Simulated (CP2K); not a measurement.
# Inner-shell spectrum of 4-cyanopyridine

Where do the core excitations of 4-cyanopyridine lie (C K edge), and which settings decide that?

Calculated with CP2K 2026.2; linear-response TDDFT with core-valence separation, all-electron GAPW.

## (1) The starting structure

Bond lengths: N1–C2 1.160 Å, C2–C3 1.432 Å, C3–C4 1.394 Å, C4–C5 1.383 Å, C5–N6 1.350 Å, N6–C7 1.350 Å, C3–C8 1.394 Å, C7–C8 1.383 Å, C4–H9 1.085 Å, C5–H10 1.087 Å, C7–H11 1.087 Å, C8–H12 1.085 Å. Angles: N1–C2–C3 180.0°, C2–C3–C4 120.1°, C2–C3–C8 120.1°, C4–C3–C8 119.7°, C3–C4–C5 117.9°, C3–C4–H9 121.8°, C5–C4–H9 120.3°, C4–C5–N6 123.6°, C4–C5–H10 121.2°, N6–C5–H10 115.2°, C5–N6–C7 117.2°, N6–C7–C8 123.6°, N6–C7–H11 115.2°, C8–C7–H11 121.2°.

## (2) Relaxing the start structure

The start structure is a rough guess, built from the bonding pattern.

run.inp

```
&GLOBAL
  PROJECT mol
  RUN_TYPE GEO_OPT
  PRINT_LEVEL LOW
  PREFERRED_DIAG_LIBRARY SCALAPACK
&END GLOBAL
&MOTION
  &GEO_OPT
    OPTIMIZER BFGS
    MAX_ITER 60
    MAX_FORCE 6.0E-4
    MAX_DR 6.0E-3
    RMS_DR 3.0E-3
  &END GEO_OPT
&END MOTION
&FORCE_EVAL
  &DFT
    BASIS_SET_FILE_NAME BASIS_MOLOPT_UZH
    POTENTIAL_FILE_NAME POTENTIAL_UZH
    CHARGE 0
    &MGRID
      CUTOFF 320
      REL_CUTOFF 40
    &END MGRID
    &SCF
      EPS_SCF 1.0E-6
      MAX_SCF 60
    &END SCF
    &XC
      &XC_FUNCTIONAL PBE
      &END XC_FUNCTIONAL
    &END XC
  &END DFT
  &SUBSYS
    &CELL
      ABC 13 13 13
      PERIODIC XYZ
    &END CELL
    &TOPOLOGY
      &CENTER_COORDINATES
      &END CENTER_COORDINATES
    &END TOPOLOGY
    &COORD
      N     3.408800    0.382000    0.066900
      C     2.255900    0.252800    0.044300
      C     0.832900    0.093300    0.016300
      C     0.002800    1.213000    0.034500
      C    -1.364400    1.006400    0.006200
      N    -1.934000   -0.216700   -0.038000
      C    -1.106600   -1.283300   -0.054700
      C     0.272500   -1.182100   -0.029100
      H     0.403900    2.220800    0.069700
      H    -2.060000    1.841200    0.018400
      H    -1.599300   -2.251300   -0.090300
      H     0.887600   -2.076000   -0.044400
    &END COORD
    &KIND N
      BASIS_SET TZV2P-MOLOPT-PBE-GTH-q5
      POTENTIAL GTH-PBE-q5
    &END KIND
    &KIND C
      BASIS_SET TZV2P-MOLOPT-PBE-GTH-q4
      POTENTIAL GTH-PBE-q4
    &END KIND
    &KIND H
      BASIS_SET TZV2P-MOLOPT-PBE-GTH-q1
      POTENTIAL GTH-PBE-q1
    &END KIND
  &END SUBSYS
&END FORCE_EVAL
```

Started as:

```
> OMP_NUM_THREADS=2 cp2k.psmp -i run.inp -o run.out
```

Numbers of over 12 decimals in the logs are rounded to 6 here.

The program printed:

```text
 [... set-up and first SCF ...]
    19 DIIS/Diag.  0.43E-06    1.2     0.00000055       -56.3495007866 -1.94E-12
  *** SCF run converged in    19 steps ***
  Electronic density on regular grids:        -38.0000000000        0.0000000000
  Core density on regular grids:               37.9999999974       -0.0000000026
  Total charge density on r-space grids:       -0.0000000026
  Total charge density g-space grids:          -0.0000000026
  Overlap energy of the core charge distribution:               9.01465e-06
[...]
Total charge density on r-space grids:       -0.0000000023
  Total charge density g-space grids:          -0.0000000023
  Overlap energy of the core charge distribution:               7.66902e-06
  Self energy of the core charge distribution:               -135.310536
  Core Hamiltonian energy:                                     41.252157
  Hartree energy:                                              54.479220
  Exchange-correlation energy:                                -16.771320
  Total energy:                                               -56.350470
 ENERGY| Total FORCE_EVAL ( QS ) energy [hartree]            -56.350470
```

Run time: 4.6 min. Hardware: 2 threads of Arm Neoverse V2, shared host; peak memory 1.2 GiB.

The optimisation converged. Bond lengths (Å): N1–C2 1.167, C2–C3 1.434, C3–C4 1.405, C3–C8 1.405, C4–C5 1.396, C5–N6 1.346, N6–C7 1.345, C7–C8 1.397, C–H 1.088 to 1.092.

## (3) C K edge, PBEh(45%), aug-cc-pVDZ

One atom of each bonding pattern is excited: C2 (bonded to C and N), C3 (bonded to 3 C), C4 (bonded to 2 C and H), counted 2 times and C5 (bonded to C, N and H), counted 2 times.

run.inp

```
&GLOBAL
  PROJECT mol
  RUN_TYPE ENERGY
  PRINT_LEVEL LOW
  PREFERRED_DIAG_LIBRARY SCALAPACK
&END GLOBAL
&FORCE_EVAL
  &DFT
    BASIS_SET_FILE_NAME EMSL_BASIS_SETS
    POTENTIAL_FILE_NAME POTENTIAL
    AUTO_BASIS RI_XAS MEDIUM
    CHARGE 0
    &MGRID
      CUTOFF 300
      REL_CUTOFF 50
      NGRIDS 5
    &END MGRID
    &QS
      METHOD GAPW
    &END QS
    &POISSON
      PERIODIC NONE
      PSOLVER WAVELET
    &END POISSON
    &SCF
      SCF_GUESS ATOMIC
      EPS_SCF 1.0E-07
      MAX_SCF 60
    &END SCF
    &XC
      &XC_FUNCTIONAL
        &HYB_GGA_XC_PBEH
          _BETA 0.45
        &END HYB_GGA_XC_PBEH
      &END XC_FUNCTIONAL
      &HF
        FRACTION 0.45
        &MEMORY
          MAX_MEMORY 4800
        &END MEMORY
      &END HF
    &END XC
    &XAS_TDP
      &DONOR_STATES
        DEFINE_EXCITED BY_INDEX
        ATOM_LIST 2 3 4 5
        STATE_TYPES 1s 1s 1s 1s
        N_SEARCH 8
        LOCALIZE
      &END DONOR_STATES
      TAMM_DANCOFF T
      N_EXCITED 30
      GRID C 150 200
      &KERNEL
        RI_REGION 3
        &XC_FUNCTIONAL
          &HYB_GGA_XC_PBEH
            _BETA 0.45
          &END HYB_GGA_XC_PBEH
        &END XC_FUNCTIONAL
        &EXACT_EXCHANGE
          FRACTION 0.45
        &END EXACT_EXCHANGE
      &END KERNEL
    &END XAS_TDP
    &LOCALIZE
    &END LOCALIZE
  &END DFT
  &SUBSYS
    &CELL
      ABC 14 14 14
      PERIODIC NONE
    &END CELL
    &TOPOLOGY
      &CENTER_COORDINATES
      &END CENTER_COORDINATES
    &END TOPOLOGY
    &COORD
      N     3.438306    0.343150    0.060305
      C     2.276909    0.228433    0.033260
      C     0.850611    0.085095    0.006681
      C     0.014245    1.213613    0.027441
      C    -1.367612    1.014239    0.009829
      N    -1.955577   -0.195855   -0.025251
      C    -1.139386   -1.265293   -0.044481
      C     0.255015   -1.186458   -0.031050
      H     0.433861    2.217541    0.057277
      H    -2.042699    1.872765    0.026432
      H    -1.630177   -2.240567   -0.072299
      H     0.866505   -2.086662   -0.048144
    &END COORD
    &KIND N
      BASIS_SET aug-cc-pVDZ
      POTENTIAL ALL
    &END KIND
    &KIND C
      BASIS_SET aug-cc-pVDZ
      POTENTIAL ALL
    &END KIND
    &KIND H
      BASIS_SET aug-cc-pVDZ
      POTENTIAL ALL
    &END KIND
  &END SUBSYS
&END FORCE_EVAL
```

The program printed:

```text
[banner, memory and clock lines left out]
 [... set-up lines ...]
 [... banner ...]
 TOTAL NUMBERS AND MAXIMUM NUMBERS
  Total number of            - Atomic kinds:                                   3
                             - Atoms:                                         12
                             - Shell sets:                                    84
                             - Shells:                                        92
                             - Primitive Cartesian functions:                164
                             - Cartesian basis functions:                    236
                             - Spherical basis functions:                    220
  Maximum angular momentum of the orbital basis functions:                     2
 SCF PARAMETERS         Density guess:                                    ATOMIC
                        max_scf:                                              60
                        max_scf_history:                                       0
                        max_diis:                                              4
                        eps_scf:                                        1.00E-07
                        eps_scf_history:                                0.00E+00
                        eps_diis:                                       1.00E-01
                        eps_eigval:                                     1.00E-05
                        level_shift [a.u.]:                             0.000000
                        Mixing method:                           DIRECT_P_MIXING
                        No outer SCF
 Extrapolation method: initial_guess
 Number of electrons:                                                         54
 Number of occupied orbitals:                                                 27
 Number of molecular orbitals:                                                27
 Number of orbital functions:                                                220
 Number of independent orbital functions:                                    220
 SCF WAVEFUNCTION OPTIMIZATION
  Step     Update method      Time    Convergence         Total energy    Change
     1 P_Mix/Diag. 0.40E+00   19.7     3.24206712      -342.5273631315 -3.43E+02
     2 P_Mix/Diag. 0.40E+00    3.8     2.27277374      -341.3094757744  1.22E+00
     3 P_Mix/Diag. 0.40E+00    3.7     1.08628732      -340.7540403638  5.55E-01
     4 P_Mix/Diag. 0.40E+00    3.7     0.66404444      -340.4864095969  2.68E-01
     5 P_Mix/Diag. 0.40E+00    3.7     0.36783598      -340.3501841868  1.36E-01
     6 P_Mix/Diag. 0.40E+00    3.7     0.21358313      -340.2774937968  7.27E-02
     7 P_Mix/Diag. 0.40E+00    3.6     0.12176621      -340.2372498215  4.02E-02
     8 P_Mix/Diag. 0.40E+00    3.6     0.07181308      -340.2143653762  2.29E-02
     9 DIIS/Diag.  0.20E-02    3.7     0.06956808      -340.2011101963  1.33E-02
    10 DIIS/Diag.  0.24E-03    3.7     0.00092899      -340.1819621142  1.91E-02
    11 DIIS/Diag.  0.16E-03    3.7     0.00130483      -340.1819621920 -7.78E-08
    12 DIIS/Diag.  0.36E-03    3.7     0.00044041      -340.1819622056 -1.35E-08
    13 DIIS/Diag.  0.90E-04    3.7     0.00008422      -340.1819622725 -6.70E-08
    14 DIIS/Diag.  0.14E-04    3.7     0.00002016      -340.1819622750 -2.51E-09
    15 DIIS/Diag.  0.22E-05    3.7     0.00000791      -340.1819622752 -1.30E-10
    16 DIIS/Diag.  0.10E-05    3.8     0.00000157      -340.1819622752 -9.04E-12
    17 DIIS/Diag.  0.33E-06    3.7     0.00000090      -340.1819622752 -1.53E-12
    18 DIIS/Diag.  0.19E-06    3.7     0.00000022      -340.1819622752 -2.84E-13
    19 DIIS/Diag.  0.32E-06    3.8     0.00000044      -340.1819622752  1.14E-13
    20 DIIS/Diag.  0.12E-06    3.7     0.00000002      -340.1819622752 -2.27E-13
  *** SCF run converged in    20 steps ***
  Electronic density on regular grids:        -39.1074109697       14.8925890303
  Core density on regular grids:               54.0000000000       -0.0000000000
  Hard and soft densities (Lebedev):         -293.7213188956     -278.8287293947
  Total Rho_soft + Rho1_hard - Rho1_soft      -54.0000004705
  Total charge density (r-space):              -0.0000004705
  Total Rho_soft + Rho0_soft (g-space):        -0.0000005407
  Overlap energy of the core charge distribution:               3.04902e-05
  Self energy of the core charge distribution:               -275.917529
  Core Hamiltonian energy:                                    -57.336611
  Hartree energy:                                             106.994499
  Exchange-correlation energy:                                -10.325302
  Hartree-Fock Exchange energy:                               -20.526254
  GAPW| Exc from hard and soft atomic rho1:                   -16.501276
  GAPW| local Eh = 1 center integrals:                        -66.569520
  Total energy:                                              -340.181962
  !===========================================================================!
  !                              XAS TDP                                      !
  !    Starting TDDFPT driven X-rays absorption spectroscopy calculations     !
  !===========================================================================!
  # Create and initialize the XAS_TDP environment
 LOCALIZE| The spread relative to a set of orbitals is computed
 LOCALIZE| Orbitals to be localized: Those with index between          1 and        8
 LOCALIZE| Spread defined by the Berry phase operator
 LOCALIZE| Optimal unitary transformation generated by Jacobi algorithm
  XAS_TDP| Reference calculation: Restricted Closed-Shell Kohn-Sham
  XAS_TDP| Tamm-Dancoff Approximation (TDA): On
  XAS_TDP| Transition Dipole Representation: VELOCITY
  XAS_TDP| EPS_PGF_XAS: 1.0E-05 (= EPS_PGF_ORB)
  XAS_TDP| EPS_FILTER: 1.0E-10
  XAS_TDP| Radial Grid(s) Info: Kind,  na,  nr
                                   C, 150, 200
  XAS_TDP| RI Region's Radius:  3.00 Ang
  XAS_TDP| XC Kernel Functional(s) used for the kernel:
 [... set-up lines ...]
  XAS_TDP| Exact Exchange Kernel: Yes
  EXACT_EXCHANGE| Scale: 0.450
  EXACT_EXCHANGE| Potential : Coulomb
  EXACT_EXCHANGE| EPS_SCREENING: 1.0E-08
  XAS_TDP| Overlap matrix occupation:  1.00
  # Localizing core orbitals for better identification
    Spread Functional     sum_in -w_i ln(|z_in|^2)    sum_in w_i(1-|z_in|^2)
                          sum_in w_i(1-|z_in|^2)/n
    Initial Spread (Berry) :                 3.7072926836        3.6378584368
                                             0.4547323046
    Localization by iterative Jacobi rotation
    Localization  for spin   1 converged in      3 iterations
    Spread Functional     sum_in -w_i ln(|z_in|^2)    sum_in w_i(1-|z_in|^2)
                          sum_in w_i(1-|z_in|^2)/n
    Total Spread (Berry) :                   0.7324836111        0.7318427825
                                             0.0914803478
  # Diagonalize localized MOs wrt the KS matrix in the subspace of each excited
    atom for better donor state identification.
  # Assign the relevant subset of the    8  lowest energy MOs to excited atoms
                    Associated    Associated        Distance to   MO spread (Ang^2)
  Spin  MO index    atom index     atom kind    MO center (Ang)   -w_i ln(|z_ij|^2)
     1         3             3             C          6.716E-05           2.757E-02
     1         5             5             C          5.972E-05           2.757E-02
     1         6             2             C          1.790E-05           2.759E-02
     1         8             4             C          2.333E-05           2.757E-02
  # Integrating the xc kernel on the atomic grids ...
      Excited atom, natoms in RI_REGION:
                 2                    7
                 3                   10
                 4                    9
                 5                    8
  # Computing the RI 3-center Coulomb integrals ...
  # Computing the RI 3-center Exchange integrals for batch    1(/   2) of 2 atoms of kind: C
  # Start of calculations for donor state of type 1s for atom   3 of kind C
    The following localized MO(s) have been associated with the donor state(s)
    based on the overlap with the components of a minimal STO basis:
                                             Spin   MO index     overlap(sum)
                                                1          3          0.97918
    The next best overlap for spin 1 is 0.00000 for MO with index    1
    Mulliken population analysis retricted to the associated MO(s) yields:
                                                  Spin  MO index     charge
                                                     1         3      0.978
    Calculations done:
    First singlet XAS excitation energy (eV):                281.717208
  # Start of calculations for donor state of type 1s for atom   4 of kind C
    The following localized MO(s) have been associated with the donor state(s)
    based on the overlap with the components of a minimal STO basis:
                                             Spin   MO index     overlap(sum)
                                                1          8          0.97297
    The next best overlap for spin 1 is 0.00000 for MO with index    1
    Mulliken population analysis retricted to the associated MO(s) yields:
                                                  Spin  MO index     charge
                                                     1         8      0.971
    Calculations done:
    First singlet XAS excitation energy (eV):                281.148992
  # Computing the RI 3-center Exchange integrals for batch    2(/   2) of 2 atoms of kind: C
  # Start of calculations for donor state of type 1s for atom   2 of kind C
    The following localized MO(s) have been associated with the donor state(s)
    based on the overlap with the components of a minimal STO basis:
                                             Spin   MO index     overlap(sum)
                                                1          6          0.99395
    The next best overlap for spin 1 is 0.00000 for MO with index    1
    Mulliken population analysis retricted to the associated MO(s) yields:
                                                  Spin  MO index     charge
                                                     1         6      0.994
    Calculations done:
    First singlet XAS excitation energy (eV):                281.856811
  # Start of calculations for donor state of type 1s for atom   5 of kind C
    The following localized MO(s) have been associated with the donor state(s)
    based on the overlap with the components of a minimal STO basis:
                                             Spin   MO index     overlap(sum)
                                                1          5          0.98439
    The next best overlap for spin 1 is 0.00000 for MO with index    1
    Mulliken population analysis retricted to the associated MO(s) yields:
                                                  Spin  MO index     charge
                                                     1         5      0.983
    Calculations done:
    First singlet XAS excitation energy (eV):                281.645059
  !===========================================================================!
  !     End of TDDFPT driven X-rays absorption spectroscopy calculations      !
  !===========================================================================!
 ENERGY| Total FORCE_EVAL ( QS ) energy [hartree]           -340.181962
```

It took 1.9 min on 2 threads; peak memory 2.8 GiB; 3.3 min of CPU time.

220 basis functions. The leading line of an atom is its first one with 35 % of the strongest within 2.5 eV of its lowest line over the strength cut. The first lines with a strength over 0.0015, states within 0.01 eV together:

| atom | energy (eV) | states | strength, one atom |
| --- | --- | --- | --- |
| C2 (bonded to C and N) | 281.86 | 1 | 0.0314 |
|  | 282.49 | 1 | 0.0568 |
|  | 285.36 | 1 | 0.0313 |
|  | 287.22 | 1 | 0.0024 |
|  | 287.37 | 1 | 0.0029 |
|  | 288.20 | 1 | 0.0020 |
|  | 289.11 | 1 | 0.0016 |
| C3 (bonded to 3 C) | 281.72 | 1 | 0.0452 |
|  | 286.25 | 1 | 0.0084 |
|  | 286.89 | 1 | 0.0118 |
|  | 287.36 | 1 | 0.0097 |
|  | 288.15 | 1 | 0.0019 |
|  | 288.50 | 1 | 0.0081 |
|  | 288.81 | 1 | 0.0061 |
| C4 (bonded to 2 C and H), 2 alike | 281.15 | 1 | 0.0486 |
|  | 282.88 | 1 | 0.0040 |
|  | 285.00 | 1 | 0.0136 |
|  | 285.90 | 1 | 0.0046 |
|  | 286.15 | 1 | 0.0035 |
|  | 286.46 | 1 | 0.0041 |
|  | 286.48 | 1 | 0.0021 |
| C5 (bonded to C, N and H), 2 alike | 281.64 | 1 | 0.0539 |
|  | 283.30 | 1 | 0.0033 |
|  | 285.59 | 1 | 0.0124 |
|  | 286.63 | 1 | 0.0032 |
|  | 287.21 | 1 | 0.0035 |
|  | 287.38 | 1 | 0.0083 |
|  | 287.71 | 1 | 0.0027 |

On this uncorrected scale the thresholds (GW2X ionisation energy less its shift, from the run below) lie at C2 287.7, C3 288.3, C4 287.3 and C5 287.8 eV; lines above them are discretised continuum.

Broadened with Gaussians of full width 0.5 eV, alike atoms added (oscillator strength per eV; rows of zeros left out):

| E (eV) | sum | C2 | C3 | C4 |
| --- | --- | --- | --- | --- |
| 280.50 | 0.002 | 0.000 | 0.000 | 0.002 |
| 280.75 | 0.031 | 0.000 | 0.000 | 0.031 |
| 281.00 | 0.145 | 0.000 | 0.000 | 0.143 |
| 281.25 | 0.208 | 0.001 | 0.008 | 0.163 |
| 281.50 | 0.272 | 0.014 | 0.050 | 0.047 |
| 281.75 | 0.319 | 0.052 | 0.084 | 0.003 |
| 282.00 | 0.140 | 0.055 | 0.035 | 0.000 |
| 282.25 | 0.075 | 0.068 | 0.004 | 0.000 |
| 282.50 | 0.110 | 0.107 | 0.000 | 0.003 |
| 282.75 | 0.062 | 0.050 | 0.000 | 0.012 |
| 283.00 | 0.023 | 0.006 | 0.000 | 0.013 |
| 283.25 | 0.016 | 0.000 | 0.000 | 0.003 |
| 283.50 | 0.008 | 0.000 | 0.000 | 0.000 |
| 283.75 | 0.001 | 0.000 | 0.000 | 0.000 |
| 284.50 | 0.003 | 0.000 | 0.000 | 0.003 |
| 284.75 | 0.026 | 0.001 | 0.000 | 0.025 |
| 285.00 | 0.066 | 0.014 | 0.000 | 0.051 |
| 285.25 | 0.091 | 0.052 | 0.000 | 0.026 |
| 285.50 | 0.097 | 0.048 | 0.000 | 0.006 |
| 285.75 | 0.065 | 0.012 | 0.002 | 0.016 |
| 286.00 | 0.045 | 0.001 | 0.009 | 0.028 |
| 286.25 | 0.050 | 0.000 | 0.016 | 0.031 |
| 286.50 | 0.054 | 0.001 | 0.012 | 0.031 |
| 286.75 | 0.051 | 0.002 | 0.019 | 0.016 |
| 287.00 | 0.061 | 0.004 | 0.024 | 0.010 |
| 287.25 | 0.089 | 0.010 | 0.022 | 0.012 |
| 287.50 | 0.080 | 0.010 | 0.015 | 0.014 |
| 287.75 | 0.056 | 0.005 | 0.004 | 0.027 |
| 288.00 | 0.037 | 0.003 | 0.004 | 0.018 |
| 288.25 | 0.049 | 0.004 | 0.011 | 0.008 |
| 288.50 | 0.073 | 0.003 | 0.020 | 0.020 |
| 288.75 | 0.079 | 0.003 | 0.019 | 0.041 |
| 289.00 | 0.065 | 0.004 | 0.015 | 0.036 |
| 289.25 | 0.079 | 0.005 | 0.020 | 0.042 |
| 289.50 | 0.081 | 0.007 | 0.025 | 0.035 |
| 289.75 | 0.065 | 0.010 | 0.015 | 0.018 |
| 290.00 | 0.061 | 0.008 | 0.019 | 0.010 |
| 290.25 | 0.063 | 0.006 | 0.036 | 0.008 |
| 290.50 | 0.064 | 0.004 | 0.023 | 0.021 |

(Continued in part 2 of 2.)

[Banner, clock and machine lines of the logs are left out without a mark of their own.]

[Logs are printed without paths, hosts, clocks, repeated set-up lines and the standing remarks that a program may print on its own settings, such as how far it seeks lower states.]

[Hosts, paths, dates, database ids (printed as entryN), source tags and the programs' standing remarks are cut or masked in the printed files.]
